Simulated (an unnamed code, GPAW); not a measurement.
# 1T-NiTe2 monolayer: dipole along the normal against field, fitted and tested on a withheld row

System: 1T-NiTe2 monolayer, 2 Te and 1 Ni in the cell. Cell as run: a = 3.759, b = 3.759, c = 20.771 Å, angles 90.0, 90.0, 120.0°, 3 atoms.

Method: unnamed-code plane waves; layer without images along its normal, relaxation of atoms and in-plane cell; induced dipole against applied field (GPAW 26.7.0 and the unnamed code). Settings shared by all rows: cutoff 400 eV. The runs had no spin polarisation, so a magnetic state, which thin layers of d-metal atoms can have, wasn't tested. The layer's cell and atoms come from the relaxation; spin-orbit coupling and temperature are left out.

The table, with one value held back:

```csv
field (V/Å),dipole along the normal (e·Å)
-0.2,-0.0766
-0.1,?
-0.05,-0.0191
0,-0.0011
0.05,0.0191
0.1,0.0383
0.2,0.0766
0.3,0.1150
```

Q: Fit the rows given and predict the dipole along the normal at field = -0.1 V/Å.

**Law.** In a weak field the induced dipole is proportional to the field, so the points should lie on a straight line whose intercept is the permanent dipole. In symbols, p = c0 + c1 F, with dipole along the normal in e·Å.

**Fit.** Least squares on 7 rows: the means are 0.0571429 for F and 0.0217429 for the value; the sums about the means are Sxx = 0.162143 and Sxy = 0.0621829. So c1 = Sxy/Sxx = 0.383507 and c0 = 0.0217429 − c1 × 0.0571429 = -1.7181e-4.

```csv
field (V/Å),computed,fit,computed − fit
-0.2,-0.0766,-0.07687,0.00027
-0.05,-0.0191,-0.01935,0.00025
0,-0.0011,-0.00017,-0.00093
0.05,0.0191,0.01900,0.00010
0.1,0.0383,0.03818,0.00012
0.2,0.0766,0.07653,0.00007
0.3,0.1150,0.11488,0.00012
```

The slope, 0.384 e Å²/V, is the response of the cell; times 14.40 eV Å it is a polarisability volume α of 5.52 Å³. Over the cell's area of 12.24 Å², 4πα/A = 5.67 Å, which in a slab model is d (1 − 1/ε).

**Prediction.** At field = -0.1 V/Å the law predicts -0.03852 e·Å. The computed value is -0.0383 e·Å, 0.00022 above the prediction (0.6 % of it). The row lies between fitted rows, so this is an interpolation. The miss is smaller than the rms residual of the fit, 0.00039.

Measured cost of this study's runs, whether or not they are used above (GPAW, whole script, PBE, NiTe2, 3 atoms, k-mesh 9×9, cutoff 400 eV): 8 runs, 32 s to 2.7 min each, on 1 thread of Intel Xeon Platinum 8375C at 2.90GHz (Ice Lake), shared host.

[Logs are printed without paths, hosts, clocks, repeated set-up lines and the standing remarks that a program may print on its own settings, such as how far it seeks lower states.]

[Hosts, paths, dates, database ids (printed as entryN), source tags and the programs' standing remarks are cut or masked in the printed files.]
